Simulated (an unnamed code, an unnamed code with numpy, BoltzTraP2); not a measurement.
# Strain and the band edges of LaAgS2 (invented, alpha-NaFeO2 type), part 2 of 2

What does a small strain do to the gap and valleys of LaAgS2 (invented, alpha-NaFeO2 type)? The cell was relaxed beforehand at this level; its volume lies 15.8 % under that of the starting entry.

unnamed code; DFT LDA, scalar-relativistic, plane waves, PAW.

So far. Step 5 (Strained cell: uniform, -0.5 %): The pressure is 1.31 GPa.

## (8) Strained cell: along z, +0.5 %

A stretch along z gives the potentials and stresses for that axis.

The cell differs from the one that the last finished run ended in (a 6.052 → 6.081 Å, b 6.052 → 6.081 Å, c 6.056 → 6.081 Å).

File input.yaml:

```yaml
crystal:
  lattice:
    - [2.0988074848, 1.2117469297, 5.5775143462]
    - [-2.0988074848, 1.2117469297, 5.5775143462]
    - [0.0, -2.4234942693, 5.5775142563]
  atoms:
    - { symbol: Ag, position: [1.0, 0.0, 0.0] }
    - { symbol: La, position: [0.5, 0.5, 0.5] }
    - { symbol: S, position: [0.2546520149, 0.2546520149, 0.2546520149] }
    - { symbol: S, position: [0.7453479851, 0.7453479851, 0.7453479851] }
kpoints:
  mp_grid: { grid: [6, 6, 6] }
hamiltonian:
  xc: lda
scf:
  occupations: { method: gaussian, width: 0.01 }
  n_extra_bands: 7
output:
  forces: true
  stress: true
  eigenvalues: true
  eigenstates:
    kpoints:
      - [-0.052825514, -0.302349188, -0.302349188]
      - [-0.302349188, -0.052825514, -0.302349188]
      - [-0.302349188, -0.302349188, -0.052825514]
      - [-0.216159851, -0.216159851, -0.434967041]
      - [-0.216159851, -0.434967041, -0.216159851]
      - [-0.434967041, -0.216159851, -0.216159851]
      - [0.5, 0.5, 0.5]
      - [-0.242687327, 0.5, 0.242687327]
      - [-0.242687327, 0.242687327, 0.5]
      - [0.5, -0.242687327, 0.242687327]
  write_potential: true
  volumetric_format: npy
relax:
  adjacent_minimum: "off"
  f_tol: 0.002
  max_steps: 30
```

On the command line:

```
dft run input.yaml --threads 2 --pin off --max-ram 5120MiB --backend cpu --events-out ev --progress --plain --runs-dir out
```

Numbers of over 12 decimals in the logs are rounded to 6 here.

Log:

```text
[...]
Crystal: 4 atoms, lattice volume = 85.109 Å³
Basis set: ecut = 420 eV, 1645 PW (Γ), FFT grids on a1−a2, a2, −a2+a3
Bands: 28, of which v1, the nominal top of the filled ones, is band 21 counted from 1 (20 counted from 0)
Symmetry: 12 space group operations
[...]
k-points: 32 of 216
[...]
--- Relaxed structure (3 steps of the walk, 2 accepted, 0 SCFs on fresh bases) ---
  F+E_penalty+E_count = -15278.70401057 eV   max|allowed force component| = 6.450e-5 eV/Å
  atoms:
    - { symbol: Ag, position: [1.0, -5.551115123125783e-17, 0.0] }
    - { symbol: La, position: [0.500000, 0.500000, 0.500000] }
    - { symbol: S, position: [0.254510, 0.254510, 0.254510] }
    - { symbol: S, position: [0.745490, 0.745490, 0.745490] }
[key lines of the parts left out:]
SCF converged after 5 iterations
Free energy (F): -15278.704011 eV
Fermi energy:    11.367547 eV
P = ⅓ Tr σ = -0.3135 GPa (-3.135 kbar)
```

Elapsed: 5.5 s, on 2 threads of Intel Xeon at 2.60GHz (Ice Lake), shared host; peak memory 0.47 GiB; 11 s of CPU time.

From the run's Fermi level; bands 1 to 21 are filled. Levels at the listed points:

| k1 | k2 | k3 | band 19 (eV) | band 20 (eV) | band 21 (eV) | band 22 (eV) | band 23 (eV) | band 24 (eV) |
| --- | --- | --- | --- | --- | --- | --- | --- | --- |
| -0.0528 | -0.3023 | -0.3023 | -3.075 | -1.196 | -0.9793 | 0.9758 | 1.934 | 2.038 |
| -0.3023 | -0.0528 | -0.3023 | -3.075 | -1.196 | -0.9793 | 0.9758 | 1.934 | 2.038 |
| -0.3023 | -0.3023 | -0.0528 | -3.075 | -1.196 | -0.9793 | 0.9758 | 1.934 | 2.038 |
| -0.2162 | -0.2162 | -0.435 | -2.305 | -2.175 | -1.962 | 1.173 | 1.649 | 1.918 |
| -0.2162 | -0.435 | -0.2162 | -2.305 | -2.175 | -1.962 | 1.173 | 1.649 | 1.918 |
| -0.435 | -0.2162 | -0.2162 | -2.305 | -2.175 | -1.962 | 1.173 | 1.649 | 1.918 |
| 0.5 | 0.5 | 0.5 | -3.316 | -1.077 | -1.077 | 1.31 | 1.576 | 1.576 |
| -0.2427 | 0.5 | 0.2427 | -3.067 | -1.25 | -0.8931 | 1.337 | 1.591 | 2.024 |
| -0.2427 | 0.2427 | 0.5 | -3.067 | -1.25 | -0.8931 | 1.337 | 1.591 | 2.024 |
| 0.5 | -0.2427 | 0.2427 | -3.067 | -1.25 | -0.8931 | 1.337 | 1.591 | 2.024 |

## (9) Strained cell: along z, -0.5 %

The opposite sign, so that central differences cancel the even orders.

The cell differs from the one that the last finished run ended in (a 6.081 → 6.030 Å, b 6.081 → 6.030 Å, c 6.081 → 6.030 Å, α 40.4 → 40.7°, β 40.4 → 40.7°, γ 40.4 → 40.7°).

input.yaml, as its differences from that of step 8:

```diff
@@ -2,5 +2,5 @@
   lattice:
-    - [2.0988074848, 1.2117469297, 5.5775143462]
-    - [-2.0988074848, 1.2117469297, 5.5775143462]
-    - [0.0, -2.4234942693, 5.5775142563]
+    - [2.0988074848, 1.2117469297, 5.5220166911]
+    - [-2.0988074848, 1.2117469297, 5.5220166911]
+    - [0.0, -2.4234942693, 5.522016602]
   atoms:
```

Log:

```text
[...]
Crystal: 4 atoms, lattice volume = 84.262 Å³
Basis set: ecut = 420 eV, 1633 PW (Γ), FFT grids on a1−a2, a2, −a2+a3
Bands: 28, of which v1, the nominal top of the filled ones, is band 21 counted from 1 (20 counted from 0)
Symmetry: 12 space group operations
[...]
k-points: 32 of 216
[...]
--- Relaxed structure (3 steps of the walk, 2 accepted, 0 SCFs on fresh bases) ---
  F+E_penalty+E_count = -15278.70401723 eV   max|allowed force component| = 3.068e-5 eV/Å
  atoms:
    - { symbol: Ag, position: [1.0, 0.0, 5.551115123125783e-17] }
    - { symbol: La, position: [0.5, 0.5, 0.5] }
    - { symbol: S, position: [0.254753, 0.254753, 0.254753] }
    - { symbol: S, position: [0.745247, 0.745247, 0.745247] }
[key lines of the parts left out:]
SCF converged after 5 iterations
Free energy (F): -15278.704017 eV
Fermi energy:    11.530522 eV
P = ⅓ Tr σ = 0.3344 GPa (3.344 kbar)
```

Elapsed: 5.6 s, on 2 threads; peak memory 0.47 GiB; 11 s of CPU time.

From the run's Fermi level; bands 1 to 21 are filled. Levels at the listed points:

```csv
k1,k2,k3,band 19 (eV),band 20 (eV),band 21 (eV),band 22 (eV),band 23 (eV),band 24 (eV)
-0.0528,-0.3023,-0.3023,-3.066,-1.186,-0.974,0.9587,1.942,2.054
-0.3023,-0.0528,-0.3023,-3.066,-1.186,-0.974,0.9587,1.942,2.054
-0.3023,-0.3023,-0.0528,-3.066,-1.186,-0.974,0.9587,1.942,2.054
-0.2162,-0.2162,-0.435,-2.319,-2.178,-1.96,1.154,1.671,1.923
-0.2162,-0.435,-0.2162,-2.319,-2.178,-1.96,1.154,1.671,1.923
-0.435,-0.2162,-0.2162,-2.319,-2.178,-1.96,1.154,1.671,1.923
0.5,0.5,0.5,-3.307,-1.072,-1.072,1.279,1.546,1.546
-0.2427,0.5,0.2427,-3.078,-1.245,-0.88,1.332,1.597,2.038
-0.2427,0.2427,0.5,-3.078,-1.245,-0.88,1.332,1.597,2.038
0.5,-0.2427,0.2427,-3.078,-1.245,-0.88,1.332,1.597,2.038
```

## (10) Deformation potentials

Levels of different cells share no zero. Differences between bands need none; single edges are taken against a deep semicore band.

This step: DFT LDA, scalar-relativistic, plane waves, PAW (unnamed code with numpy post-processing).

Numbers from this step:

- modulus for uniform scaling (Voigt): 83.6 GPa
- conduction volume potential: -1.872 eV, from the deepest semicore band
- valence volume potential: -4.502 eV, from the deepest semicore band
- longitudinal constants: 133.9, 133.9, 71.3 GPa, along x, y and z of the run's Cartesian frame, ions relaxed
- effective acoustic potentials: 2.17, 4.95 eV, electrons and holes, as the scattering model takes them: the volume part, with a shear part where a uniaxial potential or b and d were obtained; below cubic symmetry the r.m.s. over the strain directions that were run, each counted once
- bulk modulus: 69.6 GPa
- volume deformation potential of the gap: 2.629 eV, dE_gap/dlnV
- pressure coefficient of the gap: -41.8 meV/GPa

Central differences at +-0.005; hydro per unit volume strain; mean over a degenerate set; potential at the nuclei: smooth potential under a Gaussian of 0.2 Å, mean over atoms; neither reference gives absolute potentials. Deformation, by row:

| strain | band | point | kx (Å⁻¹) | ky (Å⁻¹) | kz (Å⁻¹) | dE/d(strain), from the electrostatic potential at the nuclei (eV) | the same from the deepest semicore band (eV) | lowest branch less the mean (eV) | highest branch less the mean (eV) |
| --- | --- | --- | --- | --- | --- | --- | --- | --- | --- |
| hydro | conduction | (0.05,0.3,0.3) | 0.373 | 0.216 | -0.248 | - | -1.872 | - | - |
| hydro | conduction | (0.22,0.22,0.44) | 0 | 0.378 | -0.327 | - | -3.659 | - | - |
| hydro | conduction | T | 0 | 0 | -0.566 | - | -0.837 | - | - |
| hydro | valence | (-0.76,-0.5,-0.24) | 0.385 | 0.667 | -0.566 | - | -4.502 | - | - |
| xx | conduction | (0.05,0.3,0.3) | 0.373 | 0.216 | -0.248 | - | -1.101 | - | - |
| xx | conduction | (0.05,0.3,0.3) | 0 | -0.431 | -0.248 | - | -2.288 | - | - |
| xx | conduction | (0.22,0.22,0.44) | 0 | 0.378 | -0.327 | - | -3.831 | - | - |
| xx | conduction | (0.22,0.22,0.44) | 0.328 | -0.189 | -0.327 | - | -4.545 | - | - |
| xx | conduction | T | 0 | 0 | -0.566 | - | -0.637 | - | - |
| xx | valence | (-0.76,-0.5,-0.24) | 0.385 | 0.667 | -0.566 | - | -4.898 | - | - |
| xx | valence | (-0.76,-0.5,-0.24) | 0.77 | 0 | -0.566 | - | -2.003 | - | - |
| zz | conduction | (0.05,0.3,0.3) | 0.373 | 0.216 | -0.248 | - | -2.621 | - | - |
| zz | conduction | (0.22,0.22,0.44) | 0 | 0.378 | -0.327 | - | -2.363 | - | - |
| zz | conduction | T | 0 | 0 | -0.566 | - | -1.221 | - | - |
| zz | valence | (-0.76,-0.5,-0.24) | 0.385 | 0.667 | -0.566 | - | -5.633 | - | - |

One per cent more volume, by uniform scaling, moves the gap of 1.85 eV by +26 meV.

## (11) Outcome

```yaml
modulus_for_uniform_scaling_voigt: 83.6 GPa
conduction_volume_potential: -1.872 eV, from the deepest semicore band
valence_volume_potential: -4.502 eV, from the deepest semicore band
longitudinal_constants: 133.9, 133.9, 71.3 GPa, along x, y and z of the run's Cartesian frame, ions relaxed
effective_acoustic_potentials: 2.17, 4.95 eV, electrons and holes, as the scattering model takes them: the volume part, with a shear part where a uniaxial potential or b and d were obtained; below cubic symmetry the r.m.s. over the strain directions that were run, each counted once
bulk_modulus: 69.6 GPa
volume_deformation_potential_of_the_gap: 2.629 eV, dE_gap/dlnV
pressure_coefficient_of_the_gap: -41.8 meV/GPa
```

The gap changes by 2.63 eV per unit of uniform volume strain, and by -42 meV per GPa of hydrostatic pressure. Uniform shrinking of the cell narrows the gap. Pressure strains the axes unevenly, the soft one most, so the pressure coefficient follows from the strain along each axis and is not the volume potential over the bulk modulus. Differences between bands need no reference. Shifts of a single edge depend on the reference, and the one used here is not absolute. Spin–orbit coupling is left out, which can shift and split bands of the heavier elements. The structure was built on a prototype and is not known to exist; its stability against other structures was not tested. Below cubic symmetry pressure strains the axes unequally, so the pressure coefficient is built from the potentials along the axes and differs from −a/B.

[Launcher and loader lines and one remark on files are left out of these logs.]

[Logs are printed without paths, hosts, clocks, repeated set-up lines and the standing remarks that a program may print on its own settings, such as how far it seeks lower states.]

[Hosts, paths, dates, database ids (printed as entryN), source tags and the programs' standing remarks are cut or masked in the printed files.]
